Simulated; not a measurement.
## GeH/GeH/GeH (chair multilayer): the gap up the ladder of methods

Aim: the gap of GeH/GeH/GeH (chair multilayer) at several levels of theory on one structure, with the time that each takes.

Method: density functionals, hybrids and G0W0, plane waves, PAW.

## 1. Set-up

The cell holds 12 atoms: 6 Ge and 6 H. Cell: a = 4.048 Å, b = 4.048 Å, c = 50.200 Å, α = 90.0°, β = 90.0°, γ = 120.0°. Regions: layer 1 (GeH), 4 atoms (2 Ge and 2 H); layer 2 (GeH), 4 atoms (2 Ge and 2 H); layer 3 (GeH), 4 atoms (2 Ge and 2 H). Vacuum lies along c.

The structure was relaxed with PBE-D3(BJ). At the settings of the band run the largest force is still 0.05 eV/Å. The runs that relaxed it are not among those shown. The Coulomb interaction is cut off across the vacuum.

The logs state that the PAW files were generated under PBE.

## 2. PBE on the 6×6×1 mesh

Levels along a band path and on the mesh show where this functional puts the band edges.

This step: DFT, PBE, plane waves, PAW; PAW set soft_1.

input.yaml

```yaml
crystal:
  lattice:
    - [4.0482442439, 0.0, 0.0]
    - [-2.024122122, 3.505882356, 0.0]
    - [0.0, 0.0, 50.2]
  atoms:
    - { symbol: Ge, position: [0.3333333333, 0.6666666667, 0.4112319098] }
    - { symbol: Ge, position: [0.6666666667, 0.3333333333, 0.3966065444] }
    - { symbol: H, position: [0.3333333333, 0.6666666667, 0.4420384565] }
    - { symbol: H, position: [0.6666666667, 0.3333333333, 0.3657228856] }
    - { symbol: Ge, position: [0.3333333333, 0.6666666667, 0.5072581093] }
    - { symbol: Ge, position: [0.6666666667, 0.3333333333, 0.4927418907] }
    - { symbol: H, position: [0.3333333333, 0.6666666667, 0.5380707984] }
    - { symbol: H, position: [0.6666666667, 0.3333333333, 0.4619292016] }
    - { symbol: Ge, position: [0.3333333333, 0.6666666667, 0.6033934556] }
    - { symbol: Ge, position: [0.6666666667, 0.3333333333, 0.5887680902] }
    - { symbol: H, position: [0.3333333333, 0.6666666667, 0.6342771144] }
    - { symbol: H, position: [0.6666666667, 0.3333333333, 0.5579615435] }
  periodic: [true, true, false]
kpoints:
  mp_grid: { grid: [6, 6, 1] }
  band_path:
    path:
      - [0, 0, 0]
      - [0.5, 0, 0]
      - [0.3333333333333, 0.3333333333333, 0]
      - [0, 0, 0]
    npoints: 10
hamiltonian:
  xc: pbe
  pseudopotentials: { kind: paw, paw: { folder: soft_1 } }
scf:
  occupations: { method: fermi_dirac, width: 0.02 }
  n_extra_bands: 8
output:
  eigenvalues: true
  forces: true
  stress: true
  write_density: true
  write_potential: true
  elf: true
  volumetric_format: npy
```

Run with:

```sh
> dft run input.yaml --threads 4 --pin off --max-ram 17510MiB --backend cpu --events-out ev --progress --plain --runs-dir out
```

Numbers of over 12 decimals in the logs are rounded to 6 here.

The program printed:

```text
scf.n_extra_bands = 8 over 45 filled bands (N_el = 90.0): the run solves 53 bands
Engine: dft, x86_64-unknown-linux-gnu
Pseudopotentials: kind: paw
Pseudopotential: Ge, paw, valence charge 14, recommended cutoff 420 eV (normal), soft_1/Ge.paw
Pseudopotential: H, paw, valence charge 1, recommended cutoff 420 eV (normal), soft_1/H.paw
Functional definition: PBE
  parameter kappa = 0.804
  parameter beta = 0.066725
  exchange = pbe_x(kappa = kappa, mu = beta*pi^2/3)
  correlation = pbe_c(beta = beta)
Crystal: 12 atoms, lattice volume = 712.472 Å³
Basis set: ecut = 420 eV, 13979 PW (Γ), exchange–correlation on 60×60×720 points (8 copies of the dense FFT grid, shifted against one another)
Bands: 53, of which v1, the nominal top of the filled ones, is band 45 counted from 1 (44 counted from 0)
Symmetry: 12 space group operations
Space group: P-3m1 (ITA 164), of the structure as read, at distance tolerance 8.9e-5 Å
k-points: 7 of 36
Non-local potential: Ge, projectors of the file, l = 0: 2, l = 1: 2, l = 2: 3, l = 3: 1
Non-local potential: H, projectors of the file, l = 0: 2, l = 1: 1
PAW form: soft (Blöchl's): semilocal exchange-correlation on the pseudo side does not see the compensation charge
PAW one-centre angular grid: Ge, 590 points (default); XC on 64 Gauss nodes
PAW one-centre angular grid: H, 110 points (default); XC on 64 Gauss nodes
Initial density: superposition of atomic densities (neutral atoms: chi_scale 0, normalization atom)
Initial wavefunctions: pseudopotential atomic-orbital guess
Functional: x = pbe(κ = 0.804, μ = 0.219515), c = pbe(β = 0.066725)
SCF iter   1: F=—  HF=-25865.183680 eV  |F-HF|=—  |Δ(HF+E_count)|=         —  Δρ=3.00e-2  dr2=5.23e0  ethr=3.10e-3  ⟨swp⟩=10.3  Hψ=1676  notcnv=0
preconditioner: auto → Resta (q_TF=auto, 1.933 Å⁻¹)  ε∞=1.7  [insulator: Δε(μ)=0.903 eV  Ē_g=8.968 eV  σ=0.020 eV  W_gap=1.00  n_scr=96 (ndim 8)  ℏωp=7.6 eV  f_vac=0.692  D(μ)=0.00/eV (n_scr^D=0)  ε∞_Penn≈1.7  vacuum switching on, ρ_ref=5.8e-3 e/Å³]
SCF iter   2: F=—  HF=-25864.066038 eV  |F-HF|=—  |Δ(HF+E_count)|=    1.12e0  Δρ=1.33e-2  dr2=1.11e0  ethr=3.10e-3  ⟨swp⟩=3.0  Hψ=568  notcnv=0  defer=13
SCF iter   3: F=—  HF=-25863.827848 eV  |F-HF|=—  |Δ(HF+E_count)|=   2.38e-1  Δρ=1.67e-3  dr2=5.24e-2  ethr=1.23e-3  ⟨swp⟩=3.9  Hψ=646  notcnv=0  defer=15
SCF iter   4: F=—  HF=-25863.826169 eV  |F-HF|=—  |Δ(HF+E_count)|=   1.68e-3  Δρ=9.68e-4  dr2=3.28e-2  ethr=5.82e-5  ⟨swp⟩=6.3  Hψ=920  notcnv=0  defer=15
SCF iter   5: F=—  HF=-25863.822382 eV  |F-HF|=—  |Δ(HF+E_count)|=   3.79e-3  Δρ=3.71e-4  dr2=2.89e-3  ethr=3.65e-5  ⟨swp⟩=4.0  Hψ=502  notcnv=0  defer=15
SCF iter   6: F=—  HF=-25863.822667 eV  |F-HF|=—  |Δ(HF+E_count)|=   2.85e-4  Δρ=1.04e-4  dr2=2.15e-4  ethr=3.21e-6  ⟨swp⟩=3.9  Hψ=806  notcnv=0  defer=15
SCF iter   7: F=—  HF=-25863.822688 eV  |F-HF|=—  |Δ(HF+E_count)|=   2.06e-5  Δρ=2.64e-5  dr2=5.35e-6  ethr=2.39e-7  ⟨swp⟩=2.3  Hψ=677  notcnv=0  defer=15
SCF iter   8: F=—  HF=-25863.822727 eV  |F-HF|=—  |Δ(HF+E_count)|=   3.89e-5  Δρ=5.50e-6  dr2=2.43e-7  ethr=5.94e-9  ⟨swp⟩=3.1  Hψ=748  notcnv=0  defer=15
SCF iter   9: F=-25863.822727 eV  HF=-25863.822727 eV  |F-HF|=2.18e-8  |Δ(HF+E_count)|=   2.69e-7  Δρ=1.55e-6  dr2=1.51e-8  ethr=1.11e-10  ⟨swp⟩=25.1  Hψ=3558  notcnv=0
SCF 1 converged in 9 iterations: F = -25863.822727 eV  dr2 = 1.51e-8
[...]
NSCF: frozen V_eff on 31 k-points
WARN: The output density's exchange-correlation potential varies sharply where the density is thin. Do not read a vacuum level from v_tot or v_xc, or from such a field of the output density. On a cell that repeats whose density bears no net charge and no dipole along the vacuum's axis use v_es (v_loc + v_h of the components); under efield.dipole_correction with no amplitude use v_es + v_field, which holds any externa [...]
SCF converged after 9 iterations
Free energy (F): -25863.822727 eV
Harris-Foulkes:  -25863.822727 eV  (|F-HF|=2.18e-8)
Internal energy: -25863.822727 eV  (E = F + TS)
E sigma→0 (E₀):  -25863.822727 eV
Fermi energy:    -4.427072 eV
--- Per-component energies (eV) ---
  E_band       = -2020.742831
  E_kinetic    = 633.311082
  E_local      = -425670.843387  (includes V_loc(G=0)·N_el)
  E_nonlocal   = 1314.858777
  E_hartree    = 211960.347860
  E_xc         = -479.736468
  E_vxc        = -454.882253  (∫ρ·V_xc dr)
  E_paw        = -12089.413560  (= ΣΔE_a)
  E_vpaw       = -1763.875156  (= ΣTr[D̂ρ^β])
  E_aug_tail   = -0.005493  (compensation charges beyond the density's cutoff)
  E_ewald      = 198467.658462
  E_smearing   = -0.000000  (= −TS)
  E_closure    = -0.000000  (closes the sum)
  Σ components = -25863.822727   (vs F -25863.822727, Δ=0.00e0)
--- Forces (eV/Å), atoms counted from 1 ---
  atom   1  Ge     0.00000000     0.00000000    -0.05280503
  atom   2  Ge    -0.00000000    -0.00000000    -0.05295092
  atom   3  H     -0.00000000     0.00000000    -0.00906537
  atom   4  H      0.00000000     0.00000000    -0.01410620
  atom   5  Ge     0.00000000     0.00000000    -0.00981313
  atom   6  Ge    -0.00000000    -0.00000000     0.00981313
  atom   7  H      0.00000000    -0.00000000    -0.00724043
  atom   8  H      0.00000000     0.00000000     0.00724043
  atom   9  Ge     0.00000000     0.00000000     0.05295092
  atom  10  Ge    -0.00000000    -0.00000000     0.05280503
  atom  11  H     -0.00000000    -0.00000000     0.01410620
  atom  12  H      0.00000000     0.00000000     0.00906537
  max |Σ_I F_I| component: 8.89e-18 eV/Å
--- 2D stress c σ (N/m, compression-positive) ---
        1.662452       0.000000       0.000000
        0.000000       1.662452       0.000000
        0.000000       0.000000       0.000000
  P = ½ c Tr σ = 1.6625 N/m
--- Band table (eV; the first three rows and the last of 7) ---
  k-point 0: bands = [... 41 lower, -4.9178, -4.9178, -4.8878, -4.8878, -3.9845, -3.7263, -3.6268, -0.9534, ... 4 higher]
  k-point 1: bands = [... 41 lower, -6.5037, -5.4921, -5.4355, -5.4017, -2.5695, -2.4790, -2.3627, -1.0398 (-1.0398°), ... 4 higher]
  k-point 2: bands = [... 41 lower, -7.2602, -6.2127, -6.1528, -6.1162, -3.0231, -2.8011, -2.6493, -1.2328, ... 4 higher]
  k-point 6: bands = [... 41 lower, -8.0063, -8.0063, -7.6049, -7.6049, -1.3107, -1.1356, -1.1356, -0.6680, ... 4 higher]
  ° read free of the cell's end (the report's vacuum.weakly_bound_levels)
```

It took 4.8 s on 4 threads of AMD EPYC 9R45, shared host; peak memory 1.6 GiB; 18 s of CPU time.

Reading the cycles: dr2 is the Hartree energy of the density residual (eV), the measure of convergence; HF is the Harris–Foulkes estimate of the energy, which meets the free energy F at convergence.

This step gave:

```yaml
filled_bands: 45
gap: 0.9033 eV
valence_top_at: Γ
conduction_bottom_at: Γ
least_direct_gap: 0.9033 eV
cell_height: 50.20 Å
thickness_between_outer_atoms: 13.48 Å
ionisation_potential_top_face: 4.888 eV
electron_affinity_top_face: 3.985 eV
```

Over mesh and path the gap is 0.903 eV, direct, at k = Γ. The program's warnings for this run: xc potential rough in thin density.

## 3. PBE+SOC on the 6×6×1 mesh

This run has two-component orbitals with spin-orbit coupling.

This step: DFT, PBE with spin-orbit coupling, plane waves, PAW; PAW set soft_1.

Edit input.yaml of step 2 so:

```diff
@@ -22,14 +22,13 @@
   band_path:
-    path:
-      - [0, 0, 0]
-      - [0.5, 0, 0]
-      - [0.3333333333333, 0.3333333333333, 0]
-      - [0, 0, 0]
-    npoints: 10
+    path: [[0.0, 0.0, 0.0], [0.5, 0.0, 0.0], [0.3333333333, 0.3333333333, 0.0]]
+    npoints: 1
 hamiltonian:
   xc: pbe
-  pseudopotentials: { kind: paw, paw: { folder: soft_1 } }
+  pseudopotentials: { kind: paw_fr, paw: { folder: soft_1 } }
 scf:
   occupations: { method: fermi_dirac, width: 0.02 }
-  n_extra_bands: 8
+  n_extra_bands: 16
+magnetization:
+  noncollinear: true
+  spin_orbit: true
 output:
@@ -38,5 +37 @@
   stress: true
-  write_density: true
-  write_potential: true
-  elf: true
-  volumetric_format: npy
```

The program printed:

```text
[...]
non-collinear run that drives no moment, with spin-orbit: no starting moment large enough to seed its density (crystal.atoms[].spin), no starting occupations that ask for one, no magnetisation constraint and no magnetic field, so the semilocal B_xc is pinned to zero
Crystal: 12 atoms, lattice volume = 712.472 Å³
Basis set: ecut = 420 eV, 13979 PW (Γ), exchange–correlation on 60×60×720 points (8 copies of the dense FFT grid, shifted against one another)
Bands: 106, of which v1, the nominal top of the filled ones, is band 90 counted from 1 (89 counted from 0)
Symmetry: 12 space group operations + 12 with time reversal
[...]
k-points: 7 of 36
Projection manifold: j_resolved (fully-relativistic pseudo-atomic orbitals)
[...]
atom  10  Ge    -0.00000000    -0.00000000     0.05238313
  atom  11  H     -0.00000000    -0.00000000     0.01231886
  atom  12  H      0.00000000     0.00000000     0.01084023
  max |Σ_I F_I| component: 1.80e-17 eV/Å
--- 2D stress c σ (N/m, compression-positive) ---
        1.643522       0.000000       0.000000
        0.000000       1.643522       0.000000
        0.000000       0.000000       0.000000
  P = ½ c Tr σ = 1.6435 N/m
--- Band table (eV; the first three rows and the last of 7) ---
  k-point 0: bands = [... 86 lower, -4.8231, -4.8231, -4.7923, -4.7923, -3.9827, -3.9827, -3.7251, -3.7251, ... 12 higher]
  k-point 1: bands = [... 86 lower, -5.4333, -5.4333, -5.3995, -5.3995, -2.5698, -2.5698, -2.4791, -2.4791, ... 12 higher]
  k-point 2: bands = [... 86 lower, -6.1510, -6.1510, -6.1147, -6.1147, -3.0221, -3.0221, -2.8001, -2.8001, ... 12 higher]
  k-point 6: bands = [... 86 lower, -7.6172, -7.6172, -7.5894, -7.5894, -1.3098, -1.3098, -1.1443, -1.1443, ... 12 higher]
  ° read free of the cell's end (the report's vacuum.weakly_bound_levels)
[key lines of the parts left out:]
SCF converged after 9 iterations
Magnetization: |M| = 0.0000 μB,  M = (+0.0000, +0.0000, +0.0000) μB
Free energy (F): -25864.417010 eV
Fermi energy:    -4.385444 eV
```

Wall time 20 s (4 threads); peak memory 4.3 GiB; 77 s of CPU time.

This step gave:

```
gap                             : 0.8096 eV
valence top at                  : Γ
conduction bottom at            : Γ
least direct gap                : 0.8096 eV
cell height                     : 50.20 Å
thickness between outer atoms   : 13.48 Å
ionisation potential (top face) : 4.792 eV
electron affinity (top face)    : 3.983 eV
```

Over mesh and listed points the gap is 0.810 eV, direct, at k = Γ. PBE+SOC against PBE: 0.810 − 0.903 = −0.093 eV, with the same mesh, set of files (read in its fully relativistic form for the spin-orbit run) and cutoff, and both edges at the same k points. The spin-orbit run sees mesh and listed points alone, so its gap is an upper bound: the coupling can move an edge off these points, and the change over the zone, its sign included where it is small, is not known.

## 4. HSE06 on the 3×3×1 mesh

HSE06 mixes in a quarter of exact exchange at short range.

This step: DFT, HSE06, plane waves, PAW; PAW set soft_1.

Edit input.yaml of step 3 so:

```diff
@@ -20,3 +20,3 @@
 kpoints:
-  mp_grid: { grid: [6, 6, 1] }
+  mp_grid: { grid: [3, 3, 1] }
   band_path:
@@ -25,13 +25,8 @@
 hamiltonian:
-  xc: pbe
-  pseudopotentials: { kind: paw_fr, paw: { folder: soft_1 } }
+  xc: hse06
+  pseudopotentials: { kind: paw, paw: { folder: soft_1 } }
 scf:
-  occupations: { method: fermi_dirac, width: 0.02 }
-  n_extra_bands: 16
-magnetization:
-  noncollinear: true
-  spin_orbit: true
+  occupations: { method: fixed }
+  n_extra_bands: 8
 output:
   eigenvalues: true
-  forces: true
-  stress: true
```

The program printed:

```text
[...]
davidson cushion auto → on  (no smearing: the cushion is to keep the highest requested band from converging to the state above it; pin scf.eigensolver.cushion to override)
Crystal: 12 atoms, lattice volume = 712.472 Å³
Basis set: ecut = 420 eV, 13979 PW (Γ)
Bands: 53, of which v1, the nominal top of the filled ones, is band 45 counted from 1 (44 counted from 0)
Symmetry: 12 space group operations
[...]
k-points: 3 of 9
[...]
Internal energy: -25868.414898 eV  (E = F + TS)
E sigma→0 (E₀):  -25868.414898 eV
Fermi energy:    -5.277099 eV
[...]
--- Band table (eV) ---
  k-point 0: bands = [... 41 lower, -5.3097, -5.3097, -5.2771, -5.2771, -3.4804, -3.2569, -3.2032, -0.6564, ... 4 higher]
  k-point 1: bands = [... 41 lower, -7.9093, -6.6925, -6.6294, -6.5903, -2.6309, -2.3956, -2.2272, -0.7765, ... 4 higher]
  k-point 2: bands = [... 41 lower, -8.7307, -8.6904, -8.2976, -8.2976, -0.9845, -0.6489, -0.6489, -0.3058, ... 4 higher]
  the weakly bound empty levels are not read free of the cell's end (exact_exchange)
[key lines of the parts left out:]
Free energy (F): -25868.414898 eV
```

Wall time 71 s (4 threads); peak memory 6.4 GiB.

Numbers from this step:

- gap: 1.797 eV
- valence top at: Γ
- conduction bottom at: Γ
- least direct gap: 1.797 eV
- ionisation potential (top face): 5.277 eV
- electron affinity (top face): 3.480 eV
- exact-exchange fraction: 0.25

Over mesh and listed points the gap is 1.797 eV, direct, at k = Γ. HSE06 against PBE: 1.797 − 0.903 = +0.894 eV. The runs also differ in mesh (6×6×1 and 3×3×1), so how much of this comes from the functional alone is not known.

## 5. G0W0@PBE, 3×3×1 mesh, 571 empty bands, screening to 50 eV, PAW set soft_1 files

G0W0 replaces the xc potential by a self-energy built once from the orbitals of the start. Levels are corrected in the window of bands that the input names, at points of the mesh.

This step: G0W0 on PBE, plane waves, PAW; PAW set soft_1.

Edit input.yaml of step 4 so:

```diff
@@ -21,7 +21,4 @@
   mp_grid: { grid: [3, 3, 1] }
-  band_path:
-    path: [[0.0, 0.0, 0.0], [0.5, 0.0, 0.0], [0.3333333333, 0.3333333333, 0.0]]
-    npoints: 1
 hamiltonian:
-  xc: hse06
+  xc: pbe
   pseudopotentials: { kind: paw, paw: { folder: soft_1 } }
@@ -29,4 +26,8 @@
   occupations: { method: fixed }
-  n_extra_bands: 8
-output:
-  eigenvalues: true
+  convergence: { dr2_threshold: 1.0e-10 }
+gw:
+  n_empty_bands: 571
+  ecut_chi: 50.0
+  qp_bands: [v4, c4]
+  qp_kpoints: band_edges
+  screening: { model: contour_deformation }
```

The program printed:

```text
[...]
Crystal: 12 atoms, lattice volume = 712.472 Å³
Basis set: ecut = 420 eV, 13979 PW (Γ)
Bands: 57, of which v1, the nominal top of the filled ones, is band 45 counted from 1 (44 counted from 0)
Symmetry: 12 space group operations
[...]
k-points: 3 of 9
[...]
0    49     -0.9259    -3.2565    -2.7513    -6.1145  0.7572    -0.8186    -0.8192  root
[...]
1    46     -2.9532    -7.3722    -3.8122   -11.3677  0.7196    -2.7682    -2.7700  root
     1    47     -2.7306    -7.5326    -3.8866   -11.6395  0.7059    -2.5072    -2.5103  root
     1    48     -2.5793    -7.7766    -3.9823   -11.9920  0.7009    -2.3422    -2.3463  root
     1    49     -1.1838    -5.9199    -3.7850    -9.9098  0.7274    -0.9769    -0.9790  root
[key lines of the parts left out:]
SCF converged after 12 iterations
Free energy (F): -25862.763397 eV
Fermi energy:    -4.806569 eV
```

Elapsed: 35 s, on 4 threads; peak memory 4.4 GiB.

This step gave:

```
bands summed                                    : 616
plane waves in the screening matrix             : 591
G0W0 gap over the corrected points              : 1.517 eV
k of the valence top                            : 0, 0, 0
k of the conduction bottom                      : 0, 0, 0
starting gap on the mesh                        : 0.8815 eV
Z at the valence top                            : 0.7044
Z at the conduction bottom                      : 0.7157
least direct G0W0 gap over the corrected points : 1.517 eV
```

Over 2 of 3 irreducible mesh points the G0W0 gap is 1.517 eV, direct, at k = Γ. The PBE gap of this run on the mesh is 0.881 eV. The two states that bound the G0W0 gap lie that far apart at the start, so the correction of the gap is 1.517 − 0.881 = +0.636 eV.

## 6. The ladder

Each gap is the least one over the points named; times are wall times on shared hosts, not benchmarks. A G0W0 time includes the run's own self-consistent start. Runs with listed points see these and the mesh alone, so an edge that moves elsewhere is missed. Rows marked * are further runs, not shown as steps, whose inputs differ from the G0W0 step on the same start in the columns given; solver thresholds can differ too.

```csv
level,mesh,"files, cutoff","bands summed, screening",points,gap (eV),valence top,conduction bottom,least direct gap (eV),time
PBE,6×6×1,"soft_1 PAW, 420 eV",-,mesh and path,0.903,Γ,Γ,0.903,4.8 s
PBE+SOC,6×6×1,"soft_1 PAW, 420 eV",-,mesh and listed points,0.810,Γ,Γ,0.810,20 s
HSE06,3×3×1,"soft_1 PAW, 420 eV",-,mesh and listed points,1.797,Γ,Γ,1.797,71 s
G0W0@PBE*,3×3×1,"soft_1 PAW, 420 eV","284, 28 eV",2 of 3 irreducible mesh points,1.383,Γ,Γ,1.383,12 s
G0W0@PBE,3×3×1,"soft_1 PAW, 420 eV","616, 50 eV",2 of 3 irreducible mesh points,1.517,Γ,Γ,1.517,35 s
```

## 7. What came out

```json
{
 "PBE, over mesh and path": "0.903 eV",
 "PBE+SOC, over mesh and listed points": "0.810 eV",
 "HSE06, over mesh and listed points": "1.797 eV",
 "G0W0@PBE (616 bands, 3×3×1), over 2 of 3 irreducible mesh points": "1.517 eV",
 "known limits": "finite bands, screening cutoff and k mesh; no spin-orbit coupling in G0W0; screening cutoff under 40 eV in some runs"
}
```

The rows run from 0.810 eV (PBE+SOC) to 1.797 eV (HSE06). They differ in mesh, bands and screening cutoff of G0W0 and the points over which the gap was sought as well as in level, so only pairs that share these are like for like. PBE+SOC against PBE: 0.810 − 0.903 = −0.093 eV, with the same mesh, set of files (read in its fully relativistic form for the spin-orbit run) and cutoff, and both edges at the same k points. The spin-orbit run sees mesh and listed points alone, so its gap is an upper bound: the coupling can move an edge off these points, and the change over the zone, its sign included where it is small, is not known. G0W0@PBE (616 bands, 3×3×1) moves the gap of its own start on the mesh by 1.517 − 0.881 = +0.636 eV, between the same two levels. Both edges that PBE shows over mesh and path lie at k points where levels were corrected. Levels at other points were not corrected, so a lower G0W0 gap elsewhere in the zone is not ruled out. What spin-orbit coupling does to the G0W0 levels was not computed, so no sum with the G0W0 gap is formed. For G0W0@PBE: from 284 bands and 28 eV to 616 bands and 50 eV the gap moves by 1.517 − 1.383 = +0.134 eV; bands and screening cutoff rise together, so their parts are not told apart. Two runs can't test a law of convergence, so the limit is not known. The G0W0 runs are scalar-relativistic. No pair of G0W0 runs that differ in the mesh alone is shown (3×3×1 is a supercell whose nearest images lie 12 Å apart), so the error from the mesh is not known here. G0W0 is shown with one set of atomic data (soft_1 PAW), so the error from the files is not known here. A screening cutoff under 40 eV is crude: G0W0@PBE with 284 bands at 28 eV.

[Paths, hosts, dates, memory and timing lines, banners, echoed tables and standing remarks are left out of the program output.]

[Logs are printed without paths, hosts, clocks, repeated set-up lines and the standing remarks that a program may print on its own settings, such as how far it seeks lower states.]

[Runs of the session that timed out or met a known fault of the program may be left out.]

[Cells called generated may have been cut or substituted from an entry of the Crystallography Open Database or the Materials Project.]

[Hosts, paths, dates, database ids (printed as entryN), source tags and the programs' standing remarks are cut or masked in the printed files.]
